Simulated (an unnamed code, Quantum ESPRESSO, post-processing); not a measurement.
# Gate doping of puckered SnSe, 1 layer, part 6 of 7

Aim: where the induced charge goes and how the bands change when puckered SnSe, 1 layer is doped by a gate.

Quantum ESPRESSO 7.5; plane-wave DFT, PBE, GBRV ultrasoft pseudopotentials; geometry by the unnamed code with PAW datasets.

So far. Step 14 (Bands along a path: charge 0.0755 e against a gate): Along this path the valence top lies near X and the conduction bottom near Y.

### 19. Bands along a path: charge -0.1888 e against a gate

Contents of g3.bands.in:

```
&control
  prefix = 'g3.bands'
  outdir = './out'
  pseudo_dir = './pseudo'
  calculation = 'bands'
  tefield = .true.
  dipfield = .true.
  gate = .true.
/
&system
  ibrav = 0
  nat = 4
  ntyp = 2
  ecutwfc = 40
  ecutrho = 200
  occupations = 'smearing'
  smearing = 'fd'
  degauss = 0.004
  edir = 3
  emaxpos = 0.221931
  eopreg = 0.01
  eamp = 0.0
  zgate = 0.233931
  block = .true.
  block_1 = 0.153265
  block_2 = 0.314597
  block_height = 2.0
  tot_charge = -0.1888
  nbnd = 26
/
&electrons
  conv_thr = 1e-07
  mixing_beta = 0.4
  electron_maxstep = 120
  mixing_mode = 'local-TF'
/
ATOMIC_SPECIES
  Sn  118.7100  sn_pbe_v1.4.uspp.F.UPF
  Se  78.9710  se_pbe_v1.uspp.F.UPF
CELL_PARAMETERS angstrom
  4.42130445815727 0.00000000000000 0.00000000000000
  0.00000000000000 4.28063122222374 0.00000000000000
  0.00000000000000 0.00000000000000 24.79360000000000
ATOMIC_POSITIONS crystal
  Sn  0.028900785717 0.000000000000 0.444341746943
  Se  0.471098515365 0.500000000000 0.446252065996
  Se  0.971099420658 0.000000000000 0.553748175253
  Sn  0.528901278259 0.500000000000 0.555658011808
K_POINTS crystal_b
5
  0.0000000000 0.0000000000 0.0000000000 14
  0.5000000000 0.0000000000 0.0000000000 14
  0.5000000000 0.5000000000 0.0000000000 14
  0.0000000000 0.5000000000 0.0000000000 14
  0.0000000000 0.0000000000 0.0000000000 1
```

Run with:

```bash
cp -r out/g3.save out/g3.bands.save
cp out/g3.xml out/g3.bands.xml
OMP_NUM_THREADS=1 mpirun -n 4 pw.x -nk 4 -in g3.bands.in > g3.bands.out
```

Output:

```text
[banner, memory and clock lines left out]
Program PWSCF v.7.5 starts
[citation notice left out]

[...]
Message from routine setup:
[...]
bravais-lattice index     =            0
     lattice parameter (alat)  =       8.3551  a.u.
     unit-cell volume          =    3166.6089 (a.u.)^3
     number of atoms/cell      =            4
     number of atomic types    =            2
     number of electrons       =        40.19
     number of Kohn-Sham states=           26
     kinetic-energy cutoff     =      40.0000  Ry
     charge density cutoff     =     200.0000  Ry
     Exchange-correlation= SLA  PW   PBE  PBE
                           (   1   4   3   4   0   0   0)

[...]
PseudoPot. # 1 for Sn read from file:
     ./pseudo/sn_pbe_v1.4.uspp.F.UPF
     Pseudo is Ultrasoft + core correction, Zval = 14.0
     Generated by new atomic code, or converted to UPF format
     Using radial grid of  891 points,  6 beta functions with:
                l(1) =   0
                l(2) =   0
                l(3) =   1
                l(4) =   1
                l(5) =   2
                l(6) =   2
     Q(r) pseudized with  8 coefficients,  rinner =    1.350   1.350   1.350
                                                       1.350   1.350

     PseudoPot. # 2 for Se read from file:
     ./pseudo/se_pbe_v1.uspp.F.UPF
     Pseudo is Ultrasoft + core correction, Zval =  6.0
     Generated by new atomic code, or converted to UPF format
     Using radial grid of  877 points,  6 beta functions with:
                l(1) =   0
                l(2) =   0
                l(3) =   1
                l(4) =   1
                l(5) =   2
                l(6) =   2
     Q(r) pseudized with  8 coefficients,  rinner =    1.300   1.300   1.300
                                                       1.300   1.300

     atomic species   valence    mass     pseudopotential
     Sn               14.00   118.71000     Sn( 1.00)
     Se                6.00    78.97100     Se( 1.00)

      2 Sym. Ops. (no inversion) found ( 2 have fractional translation)

                                    s                        frac. trans.

      isym =  1     identity

 cryst.   s( 1) = (     1          0          0      )
                  (     0          1          0      )
                  (     0          0          1      )

 cart.    s( 1) = (  1.0000000  0.0000000  0.0000000 )
                  (  0.0000000  1.0000000  0.0000000 )
                  (  0.0000000  0.0000000  1.0000000 )

      isym =  2     inv. 180 deg rotation - cart. axis [0,1,0]

 cryst.   s( 2) = (     1          0          0      )
                  (     0         -1          0      )
                  (     0          0          1      )

 cart.    s( 2) = (  1.0000000  0.0000000  0.0000000 )
                  (  0.0000000 -1.0000000  0.0000000 )
                  (  0.0000000  0.0000000  1.0000000 )

[...]
number of k points=    57  Fermi-Dirac smearing, width (Ry)=  0.0040
[...]
Dense  grid:   151183 G-vectors     FFT dimensions: (  40,  40, 216)

     Smooth grid:   108313 G-vectors     FFT dimensions: (  36,  36, 192)

     Adding charged plate to compensate the charge of the system - add_gatefield
     see PRB 89, 245406 (2014), works only for 2D systems perpendicular to z
                                i.e. 3rd lattice vector is (0,0,c)

        prefactor of the potential in [Ha a.u.]:    -0.017552
               position of the gate within cell:     0.23393
         ion-gate + gate-gate contribution to the total energy:   -12.595628
                         gate-gate contribution:     0.025877

        Adding potential to prevent charge spilling into region of the gate
        Potential is linearly increased and decreased within the first/last eopreg of block_size
        block_size =  0.16133 in units of unit cell length
        block_height =  2.00000 in Ry

     The potential is recalculated from file :
     ./out/g3.bands.save/charge-density

     negative rho (up, down):  6.529E-04 0.000E+00

     Adding external electric field

     Computed dipole along edir(3) :
        Elec. dipole         -1.6996 Ry au,         -4.3199 Debye
        Ion. dipole          -1.7051 Ry au,         -4.3338 Debye
        Dipole               -1.3753 Ry au,         -3.4957 Debye
        Dipole field         -0.0055 Ry au,

        Potential amp.        0.5063 Ry
        Total length         46.3846 bohr

     Starting wfcs are   26 randomized atomic wfcs

     Band Structure Calculation
     Davidson diagonalization with overlap

     Computing kpt #:     1  of    15 on this pool

     Computing kpt #:     2  of    15 on this pool

     Computing kpt #:     3  of    15 on this pool

     Computing kpt #:     4  of    15 on this pool
     c_bands:  1 eigenvalues not converged

     Computing kpt #:     5  of    15 on this pool

     Computing kpt #:     6  of    15 on this pool

     Computing kpt #:     7  of    15 on this pool

     Computing kpt #:     8  of    15 on this pool

     Computing kpt #:     9  of    15 on this pool

     Computing kpt #:    10  of    15 on this pool

     Computing kpt #:    11  of    15 on this pool

     Computing kpt #:    12  of    15 on this pool

     Computing kpt #:    13  of    15 on this pool

     Computing kpt #:    14  of    15 on this pool

     Computing kpt #:    15  of    15 on this pool

     ethr =  2.49E-10,  avg # of iterations = 88.1

     End of band structure calculation

          k = 0.0000 0.0000 0.0000 ( 13571 PWs)   bands (ev):

   -22.2691 -22.2632 -22.2511 -22.2218 -22.2198 -22.2179 -22.2087 -22.2066
   -22.1827 -22.1808 -14.3392 -13.3324  -7.3138  -6.2911  -4.5757  -4.0962
    -4.0112  -2.8624  -2.8439  -1.6893   0.2550   2.2161   2.7294   2.8990
     3.1754   3.3689

          k = 0.0357 0.0000 0.0000 ( 13547 PWs)   bands (ev):

   -22.2691 -22.2632 -22.2510 -22.2219 -22.2198 -22.2179 -22.2087 -22.2065
   -22.1827 -22.1809 -14.3342 -13.3321  -7.3334  -6.3152  -4.5747  -4.0756
    -4.0027  -2.8383  -2.8310  -1.6948   0.2588   2.2289   2.6761   2.8996
     3.1269   3.3791

[...]
```

This step gave:

```
valence top, on the run's zero       : -1.033 eV
conduction bottom, on the run's zero : -0.07933 eV
gap by band count                    : 0.9537 eV
```

Band numbers count within the set of bands kept for display. The electronic bands at the labelled points (eV, zero at the Fermi level; # counts the bands kept):

```tsv
point	#5	#6	#7	#8	#9	#10	#11	#12
Γ	-4.21	-3.06	-3.04	-1.88	0.06	2.02	2.53	2.70
halfway	-3.58	-2.82	-2.16	-1.99	0.33	0.83	1.58	1.92
X	-3.00	-2.91	-1.60	-1.51	0.07	0.17	0.92	1.02
halfway	-3.68	-3.65	-2.72	-2.65	1.15	1.28	2.19	2.20
S	-4.52	-4.52	-3.03	-3.02	1.75	1.93	3.28	3.30
halfway	-3.73	-3.70	-2.79	-2.74	1.11	1.21	2.10	2.14
Y	-3.06	-2.98	-1.77	-1.65	-0.03	0.09	0.76	0.87
halfway	-3.65	-2.89	-2.12	-2.07	0.32	0.84	1.46	2.03
Γ	-4.21	-3.06	-3.04	-1.88	0.06	2.02	2.53	2.70
```

An edge by band count lies at the Fermi level or within reach of the smearing, so that band is partly filled.

Along this path the valence top lies near X and the conduction bottom near Y.

### 20. Induced charge

The planar mean oscillates, so the rows of the table below give means over windows of 1 Å about each position, cut where the curve ends. Its maxima inside the range that stand out by 2 % of the span (Å: e/Å³): 9.9: 0.00681, 11.7: 4.5e-4, 13.8: 0.00121. Its minima: 11.0: -1.9e-4, 12.7: -5.8e-4, 14.7: -6.6e-4.

Planar mean against z; means over each step:

z (Å), planar mean (e/Å³) and a bar from the least value:
```
        5    0.00000 ##
        6    0.00000 ##
        7   -0.00002 ##
        8    0.00043 ####
        9    0.00340 ###################
       10    0.00550 ##############################
       11    0.00048 #####
       12    0.00012 ###
       13   -0.00015 #
       14    0.00062 #####
       15   -0.00044 
       16    0.00000 ##
       17    0.00002 ##
       18    0.00001 ##
       19    0.00000 ##
       20    0.00000 ##
```

Running integral, electrons below z against z:

z (Å), running integral, electrons below z (e/Å²) and a bar from the least value:
```
        6     0.0000 
        7     0.0000 
        8     0.0000 
        9     0.0017 #####
       10     0.0075 ######################
       11     0.0097 ############################
       12     0.0100 #############################
       13     0.0096 ############################
       14     0.0103 ##############################
       15     0.0101 #############################
       16     0.0099 #############################
       17     0.0100 #############################
       18     0.0100 #############################
       19     0.0100 #############################
       20     0.0100 #############################
       21     0.0100 #############################
       22     0.0100 #############################
       23     0.0100 #############################
       24     0.0100 #############################
```

### 21. Projections on atomic orbitals

projwfc.x splits the states by atom and orbital; the spilling says how much the atomic basis misses.

Contents of pdos.in:

```
&projwfc
  prefix = 'g3'
  outdir = './out'
  filpdos = 'pdos'
  Emin = -2.805
  Emax = 3.195
  DeltaE = 0.04
  ngauss = 0
  degauss = 0.005
/
```

Run with:

```bash
OMP_NUM_THREADS=1 mpirun -n 4 projwfc.x -in pdos.in > pdos.out
```

Output:

```text
[banner, memory and clock lines left out]
Program PROJWFC v.7.5 starts

          URL

     ./out/g3.save/

     IMPORTANT: XC functional enforced from input :
     Exchange-correlation= PBE
                           (   1   4   3   4   0   0   0)
     Any further DFT definition will be discarded
     Please, verify this is what you really want

     Adding charged plate to compensate the charge of the system - add_gatefield
     see PRB 89, 245406 (2014), works only for 2D systems perpendicular to z
                                i.e. 3rd lattice vector is (0,0,c)

        prefactor of the potential in [Ha a.u.]:    -0.017552
               position of the gate within cell:     0.23393
         ion-gate + gate-gate contribution to the total energy:   -12.595628
                         gate-gate contribution:     0.025877

        Adding potential to prevent charge spilling into region of the gate
        Potential is linearly increased and decreased within the first/last eopreg of block_size
        block_size =  0.16133 in units of unit cell length
        block_height =  2.00000 in Ry

     negative rho (up, down):  6.529E-04 0.000E+00

     Adding external electric field

     Computed dipole along edir(3) :
        Dipole               -1.3753 Ry au,         -3.4957 Debye
        Dipole field         -0.0055 Ry au,

        Potential amp.        0.5063 Ry
        Total length         46.3846 bohr

     Gaussian broadening (read from input): ngauss,degauss=   0    0.005000

     Calling projwave ....
     one sub-group per band group will be used

     linear algebra parallelized on   4 procs

  Problem Sizes
  natomwfc =           26
  nx       =           13
  nbnd     =           26
  nkstot   =           25
  npwx     =         3420
  nkb      =           72

     Atomic states used for projection
     (read from pseudopotential files):

     state #   1: atom   1 (Sn ), wfc  1 (l=2 m= 1)
     state #   2: atom   1 (Sn ), wfc  1 (l=2 m= 2)
     state #   3: atom   1 (Sn ), wfc  1 (l=2 m= 3)
     state #   4: atom   1 (Sn ), wfc  1 (l=2 m= 4)
     state #   5: atom   1 (Sn ), wfc  1 (l=2 m= 5)
     state #   6: atom   1 (Sn ), wfc  2 (l=0 m= 1)
     state #   7: atom   1 (Sn ), wfc  3 (l=1 m= 1)
     state #   8: atom   1 (Sn ), wfc  3 (l=1 m= 2)
     state #   9: atom   1 (Sn ), wfc  3 (l=1 m= 3)
     state #  10: atom   2 (Se ), wfc  1 (l=0 m= 1)
     state #  11: atom   2 (Se ), wfc  2 (l=1 m= 1)
     state #  12: atom   2 (Se ), wfc  2 (l=1 m= 2)
     state #  13: atom   2 (Se ), wfc  2 (l=1 m= 3)
     state #  14: atom   3 (Se ), wfc  1 (l=0 m= 1)
     state #  15: atom   3 (Se ), wfc  2 (l=1 m= 1)
     state #  16: atom   3 (Se ), wfc  2 (l=1 m= 2)
     state #  17: atom   3 (Se ), wfc  2 (l=1 m= 3)
     state #  18: atom   4 (Sn ), wfc  1 (l=2 m= 1)
     state #  19: atom   4 (Sn ), wfc  1 (l=2 m= 2)
     state #  20: atom   4 (Sn ), wfc  1 (l=2 m= 3)
     state #  21: atom   4 (Sn ), wfc  1 (l=2 m= 4)
     state #  22: atom   4 (Sn ), wfc  1 (l=2 m= 5)
     state #  23: atom   4 (Sn ), wfc  2 (l=0 m= 1)
     state #  24: atom   4 (Sn ), wfc  3 (l=1 m= 1)
     state #  25: atom   4 (Sn ), wfc  3 (l=1 m= 2)
     state #  26: atom   4 (Sn ), wfc  3 (l=1 m= 3)

[... projections of each state ...]
Lowdin Charges:

     Atom #   1: total charge =  13.7144, s =  1.8517,
     Atom #   1: total charge =  13.7144, p =  1.8648, pz=  0.6847, px=  0.5941, py=  0.5860,
     Atom #   1: total charge =  13.7144, d =  9.9979, dz2=  1.9991, dxz=  1.9998, dyz=  1.9998, dx2-y2=  1.9998, dxy=  1.9994,
     Atom #   2: total charge =   6.4000, s =  1.8636,
     Atom #   2: total charge =   6.4000, p =  4.5365, pz=  1.5342, px=  1.5102, py=  1.4920,
     Atom #   2: total charge =   6.4000, d =  0.0000, dz2=  0.0000, dxz=  0.0000, dyz=  0.0000, dx2-y2=  0.0000, dxy=  0.0000,
     Atom #   3: total charge =   6.3358, s =  1.8637,
     Atom #   3: total charge =   6.3358, p =  4.4721, pz=  1.4677, px=  1.5102, py=  1.4942,
     Atom #   3: total charge =   6.3358, d =  0.0000, dz2=  0.0000, dxz=  0.0000, dyz=  0.0000, dx2-y2=  0.0000, dxy=  0.0000,
     Atom #   4: total charge =  13.5971, s =  1.8744,
     Atom #   4: total charge =  13.5971, p =  1.7246, pz=  0.5849, px=  0.5769, py=  0.5629,
     Atom #   4: total charge =  13.5971, d =  9.9981, dz2=  1.9992, dxz=  1.9998, dyz=  1.9998, dx2-y2=  1.9998, dxy=  1.9994,
     Spilling Parameter:   0.0035
```

Read from the output:

```
spilling of the projection : 0.0035
```

Gaussian width 0.005 Ry; cut where the computed bands begin to run out. Table of density of states by energy, zero at the Fermi level; read off at these points:

```tsv
energy (eV)	density of states (states/eV a cell)
-3.00	7.54
-2.88	2.74
-2.76	3.23
-2.60	0.7
-2.48	0.813
-2.36	0.211
-2.24	1.31
-2.12	4.91
-1.96	5.71
-1.92	5.98
-1.84	3.55
-1.72	2.42
-1.60	2.02
-1.48	0.775
-1.36	0.145
-1.20	0.142
-1.08	1.2e-4
-0.96	0
-0.84	0
-0.72	0
-0.56	0
-0.44	0
-0.32	0.00192
-0.20	0.533
-0.08	0.588
0.00	0.556
0.08	2.03
0.20	5.21
0.32	3.15
0.44	4.17
0.48	5.06
0.56	3.09
0.68	0.583
0.84	2.08
0.96	4.13
1.08	4.02
1.16	5.47
1.20	3.93
1.32	1.16
1.48	4.27
1.56	5.94
1.60	4.88
1.72	1.58
```

Projected DOS an atom over height of the atomic layer and energy from the Fermi level. Columns are the atomic layers from the bottom up.

Ten even steps from '_' (0.00 states/eV) to '@' (1.19 states/eV), each cell a mean:
```
****
++==
****
**##
--::
****
##**
**++
....
____
____
____
____
____
____
::==
##%%
@@%%
--::
....
++++
%%@@
```
Columns: height of the atomic layer (Å) from 11.0 to 13.8; rows upwards: energy from the Fermi level (eV) from -3.00 to 1.72.

The atomic orbitals miss 0.4 % of the occupied states; for empty states the projections can miss much more.

On so few k points the sharp peaks and dips of the DOS are largely sampling.

### 22. Ground state: charge -0.0755 e a cell

Contents of g1.w0.in:

```
&control
  prefix = 'g1.w0'
  outdir = './out'
  pseudo_dir = './pseudo'
  calculation = 'scf'
  tprnfor = .true.
  tefield = .true.
  dipfield = .true.
  gate = .true.
/
&system
  ibrav = 0
  nat = 4
  ntyp = 2
  ecutwfc = 40
  ecutrho = 200
  occupations = 'smearing'
  smearing = 'fd'
  degauss = 0.004
  edir = 3
  emaxpos = 0.221931
  eopreg = 0.01
  eamp = 0.0
  zgate = 0.233931
  block = .true.
  block_1 = 0.153265
  block_2 = 0.314597
  block_height = 2.0
  tot_charge = -0.0755
  nbnd = 26
/
&electrons
  conv_thr = 1e-07
  mixing_beta = 0.4
  electron_maxstep = 120
  mixing_mode = 'local-TF'
  diagonalization = 'ppcg'
/
ATOMIC_SPECIES
  Sn  118.7100  sn_pbe_v1.4.uspp.F.UPF
  Se  78.9710  se_pbe_v1.uspp.F.UPF
CELL_PARAMETERS angstrom
  4.42130445815727 0.00000000000000 0.00000000000000
  0.00000000000000 4.28063122222374 0.00000000000000
  0.00000000000000 0.00000000000000 24.79360000000000
ATOMIC_POSITIONS crystal
  Sn  0.028900785717 0.000000000000 0.444341746943
  Se  0.471098515365 0.500000000000 0.446252065996
  Se  0.971099420658 0.000000000000 0.553748175253
  Sn  0.528901278259 0.500000000000 0.555658011808
K_POINTS automatic
  8 8 1 0 0 0
```

Run with:

```bash
OMP_NUM_THREADS=1 mpirun -n 4 pw.x -nk 4 -in g1.w0.in > g1.w0.out
```

Output:

```text
[banner, memory and clock lines left out]
Program PWSCF v.7.5 starts

          URL

     Presently symmetry can be used with gate field

     setting verbosity to high

     CAREFULLY CHECK ALL SYMMETRIES

     Neither block_1=emaxpos, nor block_2=emaxpos+eopreg, CHECK IF THIS IS WHAT YOU WANT

     eopreg is nevertheless used for the smooth increase of the barrier

 %%%%%%%%%%%%%%%%%%%%%%%%%%%%%%%%%%%%%%%%%%%%%%%%%%%%%%%%%%%%%%%%%%%%%%%%%%%%%%
     Error in routine iosys (1):
     PPCG diagonalization not supported anymore (Dec. 2024)
 %%%%%%%%%%%%%%%%%%%%%%%%%%%%%%%%%%%%%%%%%%%%%%%%%%%%%%%%%%%%%%%%%%%%%%%%%%%%%%

     stopping ...
[the rest left out]
```

The program refused the input before any cycle.

The fault put into the input: an eigensolver that this release has dropped (electrons.diagonalization = "ppcg").

The message: “iosys (1): PPCG diagonalization not supported anymore (Dec. 2024)”. This release no longer has that solver; david, paro or rmm-davidson serve.

(Part 6 of 7 ends here.)

[Logs are printed without paths, hosts, clocks, repeated set-up lines and the standing remarks that a program may print on its own settings, such as how far it seeks lower states.]

[Hosts, paths, dates, database ids (printed as entryN), source tags and the programs' standing remarks are cut or masked in the printed files.]

[Maps of the electrostatic potential energy from the unnamed code leave out the sawtooth potential of an applied field or a dipole correction, so their vacuum need not be flat; planar profiles and work functions include it.]
